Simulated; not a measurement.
## SnSeS monolayer, Janus: energy less the reference against strain, fitted and tested on a withheld row

System: SnSeS monolayer, Janus, 1 Sn, 1 S and 1 Se in the cell. From the study “SnSeS monolayer, Janus: modes against biaxial strain in the plane of the sheet”.

Method: DFT PBEsol, scalar-relativistic, plane waves, PAW; PAW set soft_1. Settings shared by all rows: cutoff 420 eV. Spin-orbit coupling is left out, which can matter for the heavy elements here. The starting cell was built on a prototype and not taken from a measurement. The PAW files were made for PBE; the program adapts parts of them to the functional of the run, but their partial waves stay those of PBE, an approximation that was not tested in this session. Only the zone centre was solved, so an instability at another wavevector cannot show here.

Energies are extrapolated to zero smearing, and E0 is that at rest; the cell is clamped and the atoms are relaxed.

Results; the value marked ? is withheld:

```
strain (%)  energy less the reference (meV/atom)
        -3                                 21.01
        -2                                  9.09
        -1                                  2.21
         0                                  0.00
         1                                  2.09
         2                                  8.16
         3                                     ?
         4                                 30.92
         5                                 47.02
```

**Question.** What energy less the reference should the row at strain = 3 % hold? Fit a suitable law to the other rows.

**Law.** Counted from rest, the energy starts with the square of the strain, and a cubic term holds the first anharmonic part. In symbols, E = c2 x² + c3 x³, x in %, with energy less the reference in meV/atom.

**Fit.** Least squares on 7 rows gives c2 = 2.1621 and c3 = -0.056546.

```
strain (%)  computed     fit  computed − fit
        -3     21.01  20.986           0.024
        -2      9.09   9.101          -0.011
        -1      2.21   2.219          -0.009
         1      2.09   2.106          -0.016
         2      8.16   8.196          -0.036
         4     30.92  30.975          -0.055
         5     47.02  46.984           0.036
```

The cubic term is negative, so stretching costs less than compression of the same size.

**Prediction.** At strain = 3 % the law predicts 17.932 meV/atom. The computed value is 17.87 meV/atom, 0.062 below the prediction. The row lies between fitted rows, so this is an interpolation. The miss is 2 times the rms residual of the fit, 0.031.

Wall times in the study that this comes from, which may hold more runs than are used here (PBEsol, SnSeS, 3 atoms, cutoff 420 eV), all on 8 threads of Arm Neoverse V2, shared host:

| run | k-mesh | runs | wall time |
| --- | --- | --- | --- |
| cell relaxation | 6×6×1 | 1 | 6.2 s |
| cell relaxation | 9×9×1 | 2 | 6.4 to 7.4 s each |
| DFPT phonons | 9×9×1 | 9 | 21 to 26 s each |
| relaxation of atoms | 9×9×1 | 8 | 5.4 to 6.5 s each |

[Logs are printed without paths, hosts, clocks, repeated set-up lines and the standing remarks that a program may print on its own settings, such as how far it seeks lower states.]

[Hosts, paths, dates, database ids (printed as entryN), source tags and the programs' standing remarks are cut or masked in the printed files.]
